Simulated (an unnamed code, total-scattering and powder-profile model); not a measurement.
# Cell from a noisy scan: MoH2

Simulated profile: kinematic lines, pseudo-Voigt shape with a Gaussian part from the instrument and a Lorentzian part 0.9λ/(D cos θ) + 4ε tan θ from the sample; no absorption or asymmetry.

Set-up: Cu Kα1+Kα2 X-rays, λ = 1.5406 Å (Kα1); 5° to 150° in steps of 0.013°; instrument width H² = U tan²θ + V tan θ + W with U = 0.0162, V = -0.00424, W = 0.00836 deg²; strongest peak 3000 counts, Poisson noise, background 5 % of it at low angle. The phase is pure MoH2. A made-up structure: cell and coordinates come from a r2SCAN relaxation of a made-up starting structure. Peaks picked from the smoothed scan:

| 2θ (°) | height | FWHM (°) |
| --- | --- | --- |
| 35.350 | 100.0 | 0.218 |
| 41.047 | 42.6 | 0.241 |
| 59.427 | 22.8 | 0.321 |
| 71.062 | 20.2 | 0.395 |
| 74.744 | 5.8 | 0.409 |
| 89.053 | 2.5 | 0.565 |
| 99.640 | 6.7 | 0.600 |
| 103.212 | 6.0 | 0.654 |
| 118.269 | 5.1 | 0.790 |
| 131.165 | 6.0 | 0.747 |

Picked widths are read at half the prominence, so those of peaks with close neighbours or at the end of the range are artefacts. Each line has a Kα2 partner, which isn't picked apart here.

Q: What cell do the peaks give, and how far can it be trusted?

On cubic axes (1/d² = (h² + k² + l²)/a²) the peaks free of neighbours at other d are 35.350° = 111, 41.047° = 200, 59.427° = 220, 71.062° = 311, 74.744° = 222, 89.053° = 400, 99.640° = 331, 103.212° = 420, 118.269° = 422, 131.165° = 511+333. Least squares on the picked positions gives a = 4.3956 Å, r.m.s. 0.0204° in 2θ. Where Kα1 and Kα2 aren't resolved the maximum lies above the Kα1 position, which biases the cell low.

The simulation used a = 4.3961 Å in Fm-3m, with crystallites of 100 nm and microstrain 0.0005; 10 lines above 0.2 % of the strongest lie in the range and 10 maxima were picked. The fitted edges miss the true ones by up to 0.0005 Å.

All indices obey h, k, l all odd or all even, so the lattice is face-centred (F). The space group sets no further condition on zones or rows. Absences alone leave F23, Fm-3, F432, F-43m and Fm-3m; intensities must choose among them.

The run (unnamed code, cell relaxation, r2SCAN, MoH2, 3 atoms, k-mesh 10×10×10, cutoff 500 eV) took 2.5 s on 4 threads of Arm Neoverse V2, shared host.

[A formula made up here can match a known compound.]
